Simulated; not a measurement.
# How SnO (Romarchite) absorbs and reflects light

Aim: the dielectric function of SnO (Romarchite), and the optical constants that follow from it.

Method: DFT, PBE, plane-wave PAW, default files, scalar-relativistic, independent-particle optical response without local fields.

### Step 1. The starting structure

Symmetry: P4/nmm, No. 129, tetragonal system. Conventional cell: a = 3.799 Å, b = 3.799 Å, c = 4.841 Å, α = 90.00°, β = 90.00°, γ = 90.00°. Nearest to Sn lie 4 O at 2.22 Å. Nearest to O lie 4 Sn at 2.22 Å. Farther neighbours and most contacts between anions are not listed.

Structure file:

```cif
data_structure
_symmetry_space_group_name_H-M 'P 1'
_symmetry_Int_Tables_number 1
_cell_length_a 3.7986
_cell_length_b 3.7986
_cell_length_c 4.8408
_cell_angle_alpha 90.000
_cell_angle_beta 90.000
_cell_angle_gamma 90.000
_cell_volume 69.85
loop_
_atom_site_label
_atom_site_type_symbol
_atom_site_fract_x
_atom_site_fract_y
_atom_site_fract_z
_atom_site_occupancy
Sn1 Sn 0.00000 0.50000 0.76310 1
Sn2 Sn 0.50000 0.00000 0.23690 1
O3 O 0.50000 0.50000 0.00000 1
O4 O 0.00000 0.00000 0.00000 1
```

### Step 2. Ground state and bands

The self-consistent density comes first; it also tells whether there is a gap, which decides the occupations and the need for a Drude term.

This step: DFT, PBE, plane-wave PAW, default files, scalar-relativistic, ground state.

input.yaml

```yaml
crystal:
  lattice:
    - [3.7986, 0.0, 0.0]
    - [0.0, 3.7986, 0.0]
    - [0.0, 0.0, 4.8408]
  atoms:
    - { symbol: Sn, position: [0.0, 0.5, 0.7631] }
    - { symbol: Sn, position: [0.5, 0.0, 0.2369] }
    - { symbol: O, position: [0.5, 0.5, 0.0] }
    - { symbol: O, position: [0.0, 0.0, 0.0] }
kpoints:
  mp_grid: { grid: [6, 6, 5] }
  band_path:
    path:
      - [[0.0, 0.0, 0.0], [0.0, 0.5, 0.0], [0.5, 0.5, 0.0], [0.0, 0.0, 0.0], [0.0, 0.0, 0.5], [0.0, 0.5, 0.5], [0.5, 0.5, 0.5], [0.0, 0.0, 0.5]]
      - [[0.0, 0.5, 0.0], [0.0, 0.5, 0.5]]
      - [[0.5, 0.5, 0.0], [0.5, 0.5, 0.5]]
    npoints: 6
scf:
  occupations: { method: fermi_dirac, width: 0.05 }
  n_extra_bands: 8
hamiltonian:
  xc: pbe
  pseudopotentials: { kind: paw }
output:
  forces: true
  stress: true
  populations: true
  write_bands: true
  write_density: true
  write_potential: true
  elf: true
  volumetric_format: npy
```

The run is started by

```bash
$ dft run input.yaml --threads 4 --pin off --max-ram 8192MiB --backend cpu --events-out ev --progress --plain --runs-dir out
```

Numbers of over 12 decimals in the logs are rounded to 6 here.

The program printed:

```text
scf.n_extra_bands = 8 over 20 filled bands (N_el = 40.0): the run solves 28 bands
Engine: dft, x86_64-unknown-linux-gnu
Pseudopotentials: kind: paw
Pseudopotential: Sn, paw, valence charge 14, recommended cutoff 420 eV (normal), Sn.paw
Pseudopotential: O, paw, valence charge 6, recommended cutoff 420 eV (normal), O.paw
Functional definition: PBE
  parameter kappa = 0.804
  parameter beta = 0.066725
  exchange = pbe_x(kappa = kappa, mu = beta*pi^2/3)
  correlation = pbe_c(beta = beta)
Crystal: 4 atoms, lattice volume = 69.850 Å³
Basis set: ecut = 420 eV, 1361 PW (Γ), exchange–correlation on 54×54×72 points (8 copies of the dense FFT grid, shifted against one another)
Bands: 28, of which v1, the nominal top of the filled ones, is band 20 counted from 1 (19 counted from 0)
Symmetry: 16 space group operations
Space group: P4/nmm (ITA 129), of the structure as read, at distance tolerance 4.1e-5 Å
k-points: 30 of 180
Non-local potential: Sn, projectors of the file, l = 0: 2, l = 1: 2, l = 2: 2, l = 3: 2
Non-local potential: O, projectors of the file, l = 0: 2, l = 1: 2, l = 2: 1
PAW form: soft (Blöchl's): semilocal exchange-correlation on the pseudo side does not see the compensation charge
PAW one-centre angular grid: Sn, 590 points (default); XC on 64 Gauss nodes
PAW one-centre angular grid: O, 110 points (default); XC on 64 Gauss nodes
Initial density: superposition of atomic densities (neutral atoms: chi_scale 0, normalization atom), corrected by the library's trained network
Initial wavefunctions: pseudopotential atomic-orbital guess
Functional: x = pbe(κ = 0.804, μ = 0.219515), c = pbe(β = 0.066725)
SCF iter   1: F=—  HF=-13183.346558 eV  |F-HF|=—  |Δ(HF+E_count)|=         —  Δρ=1.60e-3  dr2=9.97e-4  ethr=1.77e-3  ⟨swp⟩=6.6  Hψ=4120  notcnv=0  defer=3
preconditioner: auto → Kerker (q_TF=auto, 2.486 Å⁻¹)  [metal: Δε(μ)=0.065 eV  Ē_g=20.250 eV  σ=0.050 eV  W_gap=0.31  n_scr=18 (ndim 8)  ℏωp=28.1 eV  f_vac=0.019  D(μ)=0.22/eV (n_scr^D=0)]
SCF iter   2: F=—  HF=-13183.346059 eV  |F-HF|=—  |Δ(HF+E_count)|=   4.99e-4  Δρ=9.76e-4  dr2=5.67e-4  ethr=2.49e-6  ⟨swp⟩=2.1  Hψ=1685  notcnv=0  defer=24
SCF iter   3: F=—  HF=-13183.346401 eV  |F-HF|=—  |Δ(HF+E_count)|=   3.42e-4  Δρ=4.43e-4  dr2=8.96e-5  ethr=1.42e-6  ⟨swp⟩=2.0  Hψ=1364  notcnv=0  defer=24
SCF iter   4: F=—  HF=-13183.346389 eV  |F-HF|=—  |Δ(HF+E_count)|=   1.15e-5  Δρ=1.72e-4  dr2=1.61e-5  ethr=2.24e-7  ⟨swp⟩=3.0  Hψ=1385  notcnv=0  defer=24
SCF iter   5: F=—  HF=-13183.346391 eV  |F-HF|=—  |Δ(HF+E_count)|=   1.08e-6  Δρ=9.42e-5  dr2=5.60e-6  ethr=4.02e-8  ⟨swp⟩=3.0  Hψ=1386  notcnv=0  defer=24
SCF iter   6: F=—  HF=-13183.346392 eV  |F-HF|=—  |Δ(HF+E_count)|=   1.08e-6  Δρ=3.21e-5  dr2=7.95e-7  ethr=1.40e-8  ⟨swp⟩=3.0  Hψ=1377  notcnv=0  defer=24
SCF iter   7: F=—  HF=-13183.346392 eV  |F-HF|=—  |Δ(HF+E_count)|=   2.31e-7  Δρ=1.15e-5  dr2=1.15e-7  ethr=1.99e-9  ⟨swp⟩=2.8  Hψ=1298  notcnv=0  defer=24
SCF iter   8: F=-13183.346392 eV  HF=-13183.346392 eV  |F-HF|=5.44e-9  |Δ(HF+E_count)|=   4.71e-8  Δρ=2.75e-6  dr2=5.69e-9  ethr=2.50e-10  ⟨swp⟩=12.4  Hψ=5457  notcnv=0
SCF 1 converged in 8 iterations: F = -13183.346392 eV  dr2 = 5.69e-9
  greatest PAW one-centre occupation: 0.994 electrons in one spin orbital (limit 2), on the Sn atom at site 1 (counted from 0), in its partial waves of l = 2
NSCF: frozen V_eff on 57 k-points
SCF converged after 8 iterations
Free energy (F): -13183.346392 eV
Harris-Foulkes:  -13183.346392 eV  (|F-HF|=5.44e-9)
Internal energy: -13183.344591 eV  (E = F + TS)
E sigma→0 (E₀):  -13183.345491 eV
Entropy (-TS):   -0.001801 eV (-0.450 meV/atom)
Fermi energy:    10.108941 eV
--- Per-component energies (eV) ---
  E_band       = -183.120406
  E_kinetic    = 725.305775
  E_local      = -2674.780373  (includes V_loc(G=0)·N_el)
  E_nonlocal   = 32.269802
  E_hartree    = 1448.906233
  E_xc         = -913.276828
  E_vxc        = -381.088805  (∫ρ·V_xc dr)
  E_paw        = -8589.468410  (= ΣΔE_a)
  E_vpaw       = -782.642758  (= ΣTr[D̂ρ^β])
  E_aug_tail   = 0.004834  (compensation charges beyond the density's cutoff)
  E_ewald      = -3212.305623
  E_smearing   = -0.001801  (= −TS)
  E_closure    = -0.000000  (closes the sum)
  Σ components = -13183.346392   (vs F -13183.346392, Δ=0.00e0)
--- Forces (eV/Å), atoms counted from 1 ---
  atom   1  Sn     0.00000000     0.00000000    -0.51611077
  atom   2  Sn     0.00000000     0.00000000     0.51611077
  atom   3  O      0.00000000     0.00000000    -0.00000000
  atom   4  O      0.00000000     0.00000000     0.00000000
  max |Σ_I F_I| component: 2.78e-16 eV/Å
--- Stress (GPa, compression-positive) ---
        5.138320       0.000000       0.000000
        0.000000       5.138320       0.000000
        0.000000       0.000000       4.034579
  P = ⅓ Tr σ = 4.7704 GPa (47.704 kbar)
--- Band table (eV; the first three rows and the last of 30) ---
  k-point 0: bands = [... 16 lower, 6.5193, 6.8217, 6.8217, 10.0817, 12.1957, 14.4211, 14.7627, 14.7627, ... 4 higher]
  k-point 1: bands = [... 16 lower, 6.4958, 6.8167, 6.8167, 9.6865, 11.8332, 13.8578, 13.8578, 14.4538, ... 4 higher]
  k-point 2: bands = [... 16 lower, 6.4587, 6.8065, 6.8065, 8.3601, 11.7644, 13.1337, 13.1337, 13.8811, ... 4 higher]
  k-point 29: bands = [... 16 lower, 7.4293, 7.4293, 7.4873, 7.4873, 11.9976, 11.9976, 14.5590, 14.5590, ... 4 higher]
--- Löwdin populations: 4 sites ---
  site symbol       q [e]
     0     Sn     13.1693
     1     Sn     13.1693
     2      O      6.7612
     3      O      6.7612
  spilling = 0.003476 (of n_electrons = 40.000000)
```

Wall time 2.6 s (4 threads of Intel Xeon Platinum 8488C (Sapphire Rapids), shared host); peak memory 0.45 GiB; 6 s of CPU time.

This step gave:

- free energy: -13183.3464 eV
- Fermi energy: 10.11 eV
- electrons: 40
- symmetry operations: 16
- pressure: 4.770 GPa
- volume: 69.85 Å³
- gap on the path: 0.05502 eV
- least direct gap on the path: 1.991 eV

The gap, 0.06 eV, is so small that the occupations stay smeared, and the carriers that the smearing makes get a Drude term. The cell is left with a pressure of 4.8 GPa and forces up to 0.52 eV/Å, as it stands unrelaxed at this level.

Electronic bands along the path, in eV, zero at the Fermi level; v1 is the highest filled band, c1 the lowest empty one:

| point | v4 | v3 | v2 | v1 | c1 | c2 | c3 | c4 |
| --- | --- | --- | --- | --- | --- | --- | --- | --- |
| Γ | -3.59 | -3.29 | -3.29 | -0.03 | 2.09 | 4.31 | 4.65 | 4.65 |
| halfway | -4.24 | -3.81 | -3.68 | -0.54 | 2.77 | 3.44 | 4.76 | 5.04 |
| X | -4.97 | -4.97 | -2.79 | -2.79 | 3.15 | 3.15 | 5.89 | 5.89 |
| halfway | -3.63 | -3.63 | -2.49 | -2.49 | 1.84 | 1.84 | 4.80 | 4.80 |
| M | -2.62 | -2.62 | -1.96 | -1.96 | 0.03 | 0.03 | 4.43 | 4.43 |
| halfway | -4.55 | -4.21 | -2.90 | -0.75 | 1.86 | 3.12 | 4.12 | 4.59 |
| Γ | -3.59 | -3.29 | -3.29 | -0.03 | 2.09 | 4.31 | 4.65 | 4.65 |
| halfway | -3.62 | -3.29 | -3.29 | -0.68 | 1.66 | 3.51 | 3.51 | 4.23 |
| Z | -3.30 | -3.30 | -3.17 | -2.32 | 1.69 | 2.93 | 2.93 | 3.64 |
| halfway | -4.17 | -3.82 | -2.16 | -1.64 | 1.31 | 2.88 | 3.59 | 5.84 |
| R | -4.93 | -4.93 | -1.83 | -1.83 | 2.54 | 2.54 | 5.40 | 5.40 |
| halfway | -3.44 | -3.44 | -2.19 | -2.19 | 2.73 | 2.73 | 3.67 | 3.67 |
| A | -2.75 | -2.75 | -2.62 | -2.62 | 2.29 | 2.29 | 4.00 | 4.00 |
| halfway | -4.68 | -2.90 | -2.14 | -1.98 | 1.60 | 2.61 | 3.68 | 5.52 |
| Z | -3.30 | -3.30 | -3.17 | -2.32 | 1.69 | 2.93 | 2.93 | 3.64 |
| jump to X | -4.97 | -4.97 | -2.79 | -2.79 | 3.15 | 3.15 | 5.89 | 5.89 |
| halfway | -4.95 | -4.95 | -2.28 | -2.28 | 2.84 | 2.84 | 5.63 | 5.63 |
| R | -4.93 | -4.93 | -1.83 | -1.83 | 2.54 | 2.54 | 5.40 | 5.40 |
| jump to M | -2.62 | -2.62 | -1.96 | -1.96 | 0.03 | 0.03 | 4.43 | 4.43 |
| halfway | -2.62 | -2.62 | -2.38 | -2.38 | 0.89 | 0.89 | 5.08 | 5.08 |
| A | -2.75 | -2.75 | -2.62 | -2.62 | 2.29 | 2.29 | 4.00 | 4.00 |

Electrostatic potential energy in the ac plane at fractional y = 0.000, with atoms of Sn and O within 0.2 Å of it. With pseudopotentials it is smooth inside the atoms' cores, unlike the true potential.

Ten even steps from '0' (-28 eV) to '9' (31 eV), each cell a mean:
```
00366666666520
12566666666642
66666666666666
66666666666666
66666666666666
66666666666666
66666666666666
66666666666666
66666655566666
66665433345666
66654345434566
66643599843566
66643799953566
66643699853566
34553366533553
00355333345520
00265544456510
```
Atoms in or near the plane, at fractional coordinates: Sn at (0.50, 0.24), O at (0.00, 0.00).

Valence density in the ac plane at fractional y = 0.000, with atoms of Sn and O within 0.2 Å of it. It is the smooth field of the valence electrons, not physical close to the nuclei.

Ten steps, logarithmic in the rise over the least value, from '_' (0 e/Å³) to '@' (15 e/Å³), each cell a mean:
```
%%##++--....______....--**##
**++==::..__________..::==**
----::..______________..::--
......__________________....
____________________________
____________________________
____________________________
__________..........________
______......::::::....______
______..::--====--::::..____
____..::--++******==--..____
____..::==**%%@@%%**==::..__
......::++##@@@@@@##==::....
--::::--==##%%@@%%**==::::--
++==------++####**++----==++
####++--::--======--::==++##
%%##**--::..::::::..::==**%%
```
Atoms in or near the plane, at fractional coordinates: Sn at (0.50, 0.24), O at (0.00, 0.00).

### Step 3. Spectrum

The spectrum is a sum over vertical transitions between filled and empty bands at the fixed density, so many empty bands are needed.

This step: DFT, PBE, plane-wave PAW, default files, scalar-relativistic, independent-particle optical response without local fields.

input.yaml, the sections that differ from step 2:

```yaml
kpoints:
  mp_grid: { grid: [8, 8, 6] }
scf:
  occupations: { method: fermi_dirac, width: 0.05 }
output:
  optics:
    e_range: [0, 20]
    de: 0.05
    sigma: 0.1
    drude_damping: 0.03
    nscf_kmesh: { grid: [10, 10, 8] }
    bands: { spectra_wanted_up_to: 20 }
# crystal, hamiltonian: as in step 2
```

The program printed:

```text
[...]
Crystal: 4 atoms, lattice volume = 69.850 Å³
Basis set: ecut = 420 eV, 1361 PW (Γ)
Bands: 24, of which v1, the nominal top of the filled ones, is band 20 counted from 1 (19 counted from 0)
Symmetry: 16 space group operations
[...]
k-points: 60 of 384
[...]
SCF iter   1: F=—  HF=-13183.346223 eV  |F-HF|=—  |Δ(HF+E_count)|=         —  Δρ=1.58e-3  dr2=1.00e-3  ethr=1.77e-3  ⟨swp⟩=6.0  Hψ=6711  notcnv=0
[...]
SCF iter  10: F=-13183.346427 eV  HF=-13183.346427 eV  |F-HF|=7.28e-12  |Δ(HF+E_count)|=  2.18e-11  Δρ=4.94e-8  dr2=3.15e-12  ethr=1.00e-12  ⟨swp⟩=3.0  Hψ=3184  notcnv=0
SCF 1 converged in 10 iterations: F = -13183.346427 eV  dr2 = 3.15e-12
[...]
NSCF: frozen V_eff on 105 k-points
output.optics: what the bands over the 60 summed would add to eps1, eps2 and the energy-loss function is held between a lower and an upper bound (7 Lanczos steps). eps1, eps2 and their loss function (loss_summed_bands) are given on every row as the summed bands alone make them. Along an axis, on a row where the two bounds hold the loss function to about 1 % of the greater of itself and 0.5 % of |1/eps|, its cell (loss_completed) is given, with the completed eps1 and eps2 that it is formed of (a cell that is left empty reads nan in the table and null in the record). The two bounds hold it so along every axis on all 400 rows up to 20.000 eV. [rest of the remark cut]
SCF converged after 10 iterations
Free energy (F): -13183.346427 eV
[...]
Internal energy: -13183.345191 eV  (E = F + TS)
E sigma→0 (E₀):  -13183.345809 eV
Entropy (-TS):   -0.001237 eV (-0.309 meV/atom)
Fermi energy:    10.148787 eV
[...]
--- Band table (eV; the first three rows and the last of 60) ---
  k-point 0: bands = [... 16 lower, 6.5198, 6.8223, 6.8223, 10.0820, 12.1962, 14.4214, 14.7628, 14.7628]
  k-point 1: bands = [... 16 lower, 6.5028, 6.8187, 6.8187, 9.8197, 11.9002, 14.0323, 14.0323, 14.4942]
  k-point 2: bands = [... 16 lower, 6.4697, 6.8101, 6.8101, 8.8732, 11.7400, 13.3024, 13.3024, 14.0742]
  k-point 59: bands = [... 16 lower, 7.3625, 7.3625, 7.4878, 7.4878, 12.3941, 12.3941, 14.1071, 14.1071]
```

The job ended after 60 s (4 threads; peak memory 1.6 GiB; 3.9 min of CPU time).

This step gave:

| Quantity | Value |
| --- | --- |
| main peak of the optical conductivity above 1 eV, first axis | 3.155 eV |
| Drude plasma energy, first axis | 0.4756 eV |
| bands summed | 60 |
| spectra valid up to | 29.30 eV |
| program's estimate of the k-sum error in Im epsilon | 0.03 % |
| electrons in the f-sum | 27.71 |

The Im ε has structure finer than the step of the table below, so its rows give means over 1 eV, whole bins alone (the curve runs from 0.3 to 20 eV). Peaks (eV: height): E ∥ x or y 3.1: 18.4; E ∥ z 2.9: 5.85, 4.8: 14.4, 6.9: 7.55.

Im ε against photon energy; means over each step:

| photon energy (eV) | E ∥ x or y | E ∥ z |
| --- | --- | --- |
| 1 | 0.0121 | 0.00894 |
| 2 | 1.73 | 0.988 |
| 3 | 13.0 | 4.42 |
| 4 | 8.99 | 9.68 |
| 5 | 7.75 | 9.54 |
| 6 | 3.85 | 4.22 |
| 7 | 3.35 | 5.76 |
| 8 | 3.99 | 2.44 |
| 9 | 3.12 | 2.25 |
| 10 | 2.61 | 2.04 |
| 11 | 2.23 | 2.62 |
| 12 | 1.13 | 1.72 |
| 13 | 0.861 | 0.994 |
| 14 | 0.840 | 0.903 |
| 15 | 1.14 | 1.00 |
| 16 | 1.52 | 0.717 |
| 17 | 0.806 | 0.668 |
| 18 | 0.729 | 0.453 |
| 19 | 0.622 | 0.397 |

Table of Re ε by photon energy:

| photon energy (eV) | E ∥ x or y | E ∥ z |
| --- | --- | --- |
| 0.5 | 8.11 | 6.69 |
| 1.0 | 9.27 | 7.48 |
| 1.5 | 10.5 | 8.20 |
| 2.0 | 14.0 | 10.2 |
| 2.5 | 15.6 | 10.4 |
| 3.0 | 11.7 | 8.20 |
| 3.5 | 1.89 | 11.6 |
| 4.0 | 3.09 | 8.16 |
| 4.5 | 2.71 | 5.96 |
| 5.0 | -2.34 | -3.72 |
| 5.5 | -0.741 | -0.399 |
| 6.0 | -0.578 | 0.551 |
| 6.5 | 0.593 | 2.56 |
| 7.0 | 0.699 | -1.28 |
| 7.5 | 1.05 | -1.83 |
| 8.0 | 1.34 | -0.427 |
| 8.5 | -0.401 | -0.158 |
| 9.0 | -0.597 | 0.372 |
| 9.5 | -0.195 | 0.0690 |
| 10.0 | 0.0130 | 0.534 |
| 10.5 | -0.364 | 0.580 |
| 11.0 | -0.531 | 0.435 |
| 11.5 | -0.939 | -0.877 |
| 12.0 | -0.314 | -0.431 |
| 12.5 | -0.0780 | -0.347 |
| 13.0 | 0.0867 | -0.313 |
| 13.5 | 0.385 | 0.167 |
| 14.0 | 0.525 | 0.396 |
| 14.5 | 0.760 | 0.458 |
| 15.0 | 0.845 | -0.0497 |
| 15.5 | 0.973 | 0.247 |
| 16.0 | -0.150 | 0.517 |
| 16.5 | -0.0287 | 0.340 |
| 17.0 | 0.260 | 0.375 |
| 17.5 | 0.224 | 0.395 |
| 18.0 | 0.546 | 0.485 |
| 18.5 | 0.260 | 0.627 |
| 19.0 | 0.392 | 0.674 |
| 19.5 | 0.434 | 0.840 |
| 20.0 | 0.460 | 0.880 |

(Part 1 of 2 ends here.)

[Logs are printed without paths, hosts, clocks, repeated set-up lines and the standing remarks that a program may print on its own settings, such as how far it seeks lower states.]

[Hosts, paths, dates, database ids (printed as entryN), source tags and the programs' standing remarks are cut or masked in the printed files.]
